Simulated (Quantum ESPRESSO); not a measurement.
# Simulated XPS, UPS and emission spectra of CsSnI3, part 5 of 17

Wanted: projected DOS of CsSnI3, weighted into photoemission and X-ray emission spectra, at several levels of theory.

Quantum ESPRESSO 7.5; DFT, PBE, plane waves, ultrasoft GBRV pseudopotentials, scalar-relativistic (the session's first sound run).

So far. Step 2 (The base run: self-consistent run): At this level the gap is 0.30 eV on the k-mesh of the self-consistent run, which can miss the band edges.

The database entry behind the starting cell lists a temperature of 500 K, so it need not match the best structure at ambient conditions.

### 5. The base run: bands (continued)

Electronic bands along the path, in eV, zero at the valence-band maximum; v1 is the highest filled band, c1 the lowest empty one:

```
          point     v4     v3     v2     v1    c1    c2    c3    c4
              Γ  -2.35  -2.19  -2.19  -2.19  2.17  3.10  3.10  3.43
0.47 of the way  -2.42  -2.26  -2.26  -2.20  2.70  3.03  3.41  3.53
              X  -2.51  -2.31  -2.31  -1.58  1.07  3.72  3.91  4.19
0.47 of the way  -2.46  -2.36  -2.07  -1.44  0.95  2.78  3.97  4.02
              M  -2.66  -2.54  -1.76  -0.78  0.75  0.75  3.97  4.20
0.47 of the way  -2.43  -2.35  -2.06  -2.04  2.44  2.64  3.31  3.79
              Γ  -2.35  -2.19  -2.19  -2.19  2.17  3.10  3.10  3.43
0.53 of the way  -2.12  -2.06  -2.06  -2.04  2.27  2.27  2.58  3.42
              R  -1.75  -1.75  -1.75   0.00  0.30  0.30  0.30  2.98
0.53 of the way  -2.23  -2.11  -2.00  -1.35  0.80  2.53  2.72  3.66
              X  -2.51  -2.31  -2.31  -1.58  1.07  3.72  3.91  4.19
      jump to R  -1.75  -1.75  -1.75   0.00  0.30  0.30  0.30  2.98
0.47 of the way  -2.06  -2.06  -1.76  -0.66  0.52  0.52  2.19  3.39
              M  -2.66  -2.54  -1.76  -0.78  0.75  0.75  3.97  4.20
```

At this level the gap is 0.30 eV on the path.

The path shows a direct gap of 0.30 eV (valence top at R, conduction bottom at R).

### 6. With spin–orbit coupling: self-consistent run

This step: DFT, PBE, plane waves, norm-conserving PseudoDojo pseudopotentials, with spin-orbit coupling (Quantum ESPRESSO 7.5).

Spin–orbit coupling splits and shifts levels of heavy atoms, so the bands are solved again with spinors.

Contents of scf.in:

```
&control
  calculation = 'scf'
  prefix = 'pes'
  outdir = './tmp'
  pseudo_dir = './pp'
  tprnfor = .true.
  tstress = .true.
/
&system
  ibrav = 0
  nat = 5
  ntyp = 3
  ecutwfc = 72.0
  ecutrho = 288.0
  occupations = 'smearing'
  nbnd = 72
  smearing = 'fd'
  degauss = 0.00147
  noncolin = .true.
  lspinorb = .true.
/
&electrons
  conv_thr = 3e-08
  mixing_beta = 0.5
  electron_maxstep = 120
/
ATOMIC_SPECIES
Cs 132.9055 Cs.upf
I 126.9045 I.upf
Sn 118.7100 Sn.upf
CELL_PARAMETERS angstrom
 6.205700000 0.000000000 0.000000000
 0.000000000 6.205700000 0.000000000
 0.000000000 0.000000000 6.205700000
ATOMIC_POSITIONS crystal
Cs 0.000000000 0.000000000 0.000000000
I 0.500000000 0.500000000 0.000000000
I 0.500000000 0.000000000 0.500000000
I 0.000000000 0.500000000 0.500000000
Sn 0.500000000 0.500000000 0.500000000
K_POINTS automatic
4 4 4 0 0 0
```

Command:

```bash
OMP_NUM_THREADS=1 mpirun -n 4 pw.x -nk 4 -in scf.in > scf.out
```

The log of the run:

```text
[banner, memory and clock lines left out]
Program PWSCF v.7.5 starts

          URL

     Message from routine setup:
     using ibrav=0 with symmetry is DISCOURAGED, use correct ibrav instead

     G-vector sticks info

     bravais-lattice index     =            0
     lattice parameter (alat)  =      11.7271  a.u.
     unit-cell volume          =    1612.7570 (a.u.)^3
     number of atoms/cell      =            5
     number of atomic types    =            3
     number of electrons       =        44.00
     number of Kohn-Sham states=           72
     kinetic-energy cutoff     =      72.0000  Ry
     charge density cutoff     =     288.0000  Ry
     scf convergence threshold =      3.0E-08
     mixing beta               =       0.5000
     number of iterations used =            8  plain     mixing
     Exchange-correlation= PBE
                           (   1   4   3   4   0   0   0)
     Non magnetic calculation with spin-orbit

     celldm(1)=  11.727073  celldm(2)=   0.000000  celldm(3)=   0.000000
     celldm(4)=   0.000000  celldm(5)=   0.000000  celldm(6)=   0.000000

     crystal axes: (cart. coord. in units of alat)
               a(1) = (   1.000000   0.000000   0.000000 )
               a(2) = (   0.000000   1.000000   0.000000 )
               a(3) = (   0.000000   0.000000   1.000000 )

     reciprocal axes: (cart. coord. in units 2 pi/alat)
               b(1) = (  1.000000  0.000000  0.000000 )
               b(2) = (  0.000000  1.000000  0.000000 )
               b(3) = (  0.000000  0.000000  1.000000 )

     PseudoPot. # 1 for Cs read from file:
     ./pp/Cs.upf
     Pseudo is Norm-conserving + core correction, Zval =  9.0
     Generated using ONCVPSP code by D. R. Hamann
     Using radial grid of 2414 points, 14 beta functions with:
                l(1) =   0
                l(2) =   0
                l(3) =   1
                l(4) =   1
                l(5) =   1
                l(6) =   1
                l(7) =   2
                l(8) =   2
                l(9) =   2
               l(10) =   2
               l(11) =   3
               l(12) =   3
               l(13) =   3
               l(14) =   3

     PseudoPot. # 2 for I  read from file:
     ./pp/I.upf
     Pseudo is Norm-conserving + core correction, Zval =  7.0
     Generated using ONCVPSP code by D. R. Hamann
     Using radial grid of 1210 points, 10 beta functions with:
                l(1) =   0
                l(2) =   0
[...]
PseudoPot. # 3 for Sn read from file:
     ./pp/Sn.upf
     Pseudo is Norm-conserving + core correction, Zval = 14.0
     Generated using ONCVPSP code by D. R. Hamann
     Using radial grid of 1668 points, 10 beta functions with:
[...]
l(3) =   1
                l(4) =   1
                l(5) =   1
                l(6) =   1
                l(7) =   2
                l(8) =   2
                l(9) =   2
               l(10) =   2

     atomic species   valence    mass     pseudopotential
     Cs                9.00   132.90550     Cs( 1.00)
     I                 7.00   126.90450     I ( 1.00)
     Sn               14.00   118.71000     Sn( 1.00)

     48 Sym. Ops., with inversion, found

   Cartesian axes

     site n.     atom                  positions (alat units)
         1        Cs     tau(   1) = (   0.0000000   0.0000000   0.0000000  )
         2        I      tau(   2) = (   0.5000000   0.5000000   0.0000000  )
         3        I      tau(   3) = (   0.5000000   0.0000000   0.5000000  )
         4        I      tau(   4) = (   0.0000000   0.5000000   0.5000000  )
         5        Sn     tau(   5) = (   0.5000000   0.5000000   0.5000000  )

     number of k points=    10  Fermi-Dirac smearing, width (Ry)=  0.0015
                       cart. coord. in units 2pi/alat
        k(    1) = (   0.0000000   0.0000000   0.0000000), wk =   0.0156250
        k(    2) = (   0.0000000   0.0000000   0.2500000), wk =   0.0937500
        k(    3) = (   0.0000000   0.0000000  -0.5000000), wk =   0.0468750
        k(    4) = (   0.0000000   0.2500000   0.2500000), wk =   0.1875000
        k(    5) = (   0.0000000   0.2500000  -0.5000000), wk =   0.1875000
        k(    6) = (   0.0000000  -0.5000000  -0.5000000), wk =   0.0468750
        k(    7) = (   0.2500000   0.2500000   0.2500000), wk =   0.1250000
        k(    8) = (   0.2500000   0.2500000  -0.5000000), wk =   0.1875000
        k(    9) = (   0.2500000  -0.5000000  -0.5000000), wk =   0.0937500
        k(   10) = (  -0.5000000  -0.5000000  -0.5000000), wk =   0.0156250

     Dense  grid:   133219 G-vectors     FFT dimensions: (  64,  64,  64)

     Initial potential from superposition of free atoms

     starting charge      43.9600, renormalised to      44.0000
     Starting wfcs are   52 randomized atomic wfcs +   20 random wfcs

     per-process dynamical memory:   327.8 Mb

     Self-consistent Calculation

     iteration #  1     ecut=    72.00 Ry     beta= 0.50
     Davidson diagonalization with overlap
     c_bands:  1 eigenvalues not converged
     ethr =  1.00E-02,  avg # of iterations = 10.3

     Threshold (ethr) on eigenvalues was too large:
     Diagonalizing with lowered threshold

     Davidson diagonalization with overlap
     ethr =  1.58E-04,  avg # of iterations =  6.3

     total energy              =    -282.32763086 Ry
     estimated scf accuracy    <       0.06884656 Ry

     iteration #  2     ecut=    72.00 Ry     beta= 0.50
     Davidson diagonalization with overlap
     ethr =  1.56E-04,  avg # of iterations =  2.0

     total energy              =    -282.34300154 Ry
     estimated scf accuracy    <       0.00315363 Ry

     iteration #  3     ecut=    72.00 Ry     beta= 0.50
     Davidson diagonalization with overlap
     ethr =  7.17E-06,  avg # of iterations = 10.2

     total energy              =    -282.34359672 Ry
     estimated scf accuracy    <       0.00070222 Ry

     iteration #  4     ecut=    72.00 Ry     beta= 0.50
     Davidson diagonalization with overlap
     ethr =  1.60E-06,  avg # of iterations =  6.1

     total energy              =    -282.34368251 Ry
     estimated scf accuracy    <       0.00002055 Ry

     iteration #  5     ecut=    72.00 Ry     beta= 0.50
     Davidson diagonalization with overlap
     ethr =  4.67E-08,  avg # of iterations =  5.0

     total energy              =    -282.34370172 Ry
     estimated scf accuracy    <       0.00000198 Ry

     iteration #  6     ecut=    72.00 Ry     beta= 0.50
     Davidson diagonalization with overlap
     ethr =  4.51E-09,  avg # of iterations =  2.4

     total energy              =    -282.34370244 Ry
     estimated scf accuracy    <       0.00000016 Ry

     iteration #  7     ecut=    72.00 Ry     beta= 0.50
     Davidson diagonalization with overlap
     ethr =  3.55E-10,  avg # of iterations =  4.0

     End of self-consistent calculation

          k = 0.0000 0.0000 0.0000 ( 16663 PWs)   bands (ev):

   -18.3663 -18.3663 -18.3663 -18.3663 -17.9609 -17.9609 -17.3325 -17.3325
   -17.3325 -17.3325 -17.3206 -17.3206  -8.9398  -8.9398  -8.2149  -8.2149
    -8.2149  -8.2149  -5.9031  -5.9031  -4.2804  -4.2804  -4.2804  -4.2804
    -1.8825  -1.8825  -0.5215  -0.5215  -0.5215  -0.5215  -0.3351  -0.3351
     1.4673   1.4673   1.8444   1.8444   1.8444   1.8444   2.2912   2.2912
     2.4701   2.4701   2.4701   2.4701   6.5006   6.5006   7.4266   7.4266
     7.4266   7.4266   7.7602   7.7602   7.7602   7.7602   7.7801   7.7801
     8.7483   8.7483   9.1762   9.1762   9.1762   9.1762  10.0941  10.0941
    10.0941  10.0941  10.1564  10.1564  12.3365  12.3366  12.3928  12.3930

          k = 0.0000 0.0000 0.2500 ( 16624 PWs)   bands (ev):

   -18.3663 -18.3663 -18.3661 -18.3661 -17.9607 -17.9607 -17.3325 -17.3325
   -17.3320 -17.3320 -17.3206 -17.3206  -8.8624  -8.8624  -8.3084  -8.3084
    -8.2134  -8.2134  -5.8988  -5.8988  -4.2757  -4.2757  -4.2717  -4.2717
    -2.4577  -2.4577  -0.4874  -0.4874  -0.3370  -0.3370   0.5448   0.5448
     1.3949   1.3949   1.8058   1.8058   1.8075   1.8075   2.1777   2.1777
     2.3670   2.3670   2.4199   2.4199   7.0807   7.0807   7.2046   7.2046
     7.7780   7.7780   7.9072   7.9072   7.9755   7.9755   8.2644   8.2644
[...]
k = 0.0000 0.0000-0.5000 ( 16648 PWs)   bands (ev):

[...]
k = 0.0000 0.2500 0.2500 ( 16648 PWs)   bands (ev):

[...]
k = 0.0000 0.2500-0.5000 ( 16654 PWs)   bands (ev):

[...]
k = 0.0000-0.5000-0.5000 ( 16652 PWs)   bands (ev):

[...]
k = 0.2500 0.2500 0.2500 ( 16668 PWs)   bands (ev):

[...]
k = 0.2500 0.2500-0.5000 ( 16594 PWs)   bands (ev):

[...]
k = 0.2500-0.5000-0.5000 ( 16656 PWs)   bands (ev):

[...]
k =-0.5000-0.5000-0.5000 ( 16656 PWs)   bands (ev):

[...]
-17.3310 -17.3310 -17.3209 -17.3209  -8.4417  -8.4417  -8.4350  -8.4350
    -8.4350  -8.4350  -5.9158  -5.9158  -4.3057  -4.3057  -4.3057  -4.3057
    -4.1829  -4.1829   0.7232   0.7232   0.7232   0.7232   1.2508   1.2508
     1.8802   1.8802   1.8802   1.8802   2.1117   2.1117   2.8231   2.8231
     2.8231   2.8231   4.3352   4.3352   4.4245   4.4245   4.8057   4.8057
     4.8057   4.8057   7.3164   7.3164   8.3070   8.3070   8.3275   8.3275
     8.3275   8.3275   9.5083   9.5083   9.5083   9.5083  10.9090  10.9090
    10.9090  10.9090  10.9439  10.9439  11.3229  11.3235  11.3471  11.3471

     the Fermi energy is     4.3799 ev

!    total energy              =    -282.34370251 Ry
     estimated scf accuracy    <          5.8E-09 Ry
     smearing contrib. (-TS)   =      -0.00002923 Ry
     internal energy E=F+TS    =    -282.34367328 Ry

     The total energy is F=E-TS. E is the sum of the following terms:
     one-electron contribution =    -118.83170204 Ry
     hartree contribution      =      76.22396881 Ry
     xc contribution           =     -81.72851610 Ry
     ewald contribution        =    -158.00742395 Ry

     convergence has been achieved in   7 iterations

     Forces acting on atoms (cartesian axes, Ry/au):

     atom    1 type  1   force =     0.00000000    0.00000000    0.00000000
     atom    2 type  2   force =     0.00000000    0.00000000    0.00000000
     atom    3 type  2   force =     0.00000000    0.00000000    0.00000000
     atom    4 type  2   force =     0.00000000    0.00000000    0.00000000
     atom    5 type  3   force =     0.00000000    0.00000000    0.00000000

     Total force =     0.000000     Total SCF correction =     0.000000

     Computing stress (Cartesian axis) and pressure

          total   stress  (Ry/bohr**3)                   (kbar)     P=        7.96
   0.00005409   0.00000000   0.00000000            7.96        0.00        0.00
   0.00000000   0.00005409   0.00000000            0.00        7.96        0.00
   0.00000000   0.00000000   0.00005409            0.00        0.00        7.96

     XML data file, charge density, pseudopotentials, collected wavefunctions

                                        0.00s GPU  (     170 calls)
```

Run time: 1.8 min. Hardware: 4 MPI ranks of Arm Neoverse V2, shared host.

This step gave:

```
free energy       : -3841.4818 eV
Fermi energy      : 4.380 eV
pressure          : 0.796 GPa
gap on the k-mesh : 0.08930 eV
```

The run ends at a pressure of 0.80 GPa.

(Part 5 of 17 ends here.)

[Logs are printed without paths, hosts, clocks, repeated set-up lines and the standing remarks that a program may print on its own settings, such as how far it seeks lower states.]

[Hosts, paths, dates, database ids (printed as entryN), source tags and the programs' standing remarks are cut or masked in the printed files.]

[Maps of the electrostatic potential energy from the unnamed code leave out the sawtooth potential of an applied field or a dipole correction, so their vacuum need not be flat; work functions include it.]

[Peak lists hold at most the 14 tallest peaks of each spectrum; further lines can be left out.]
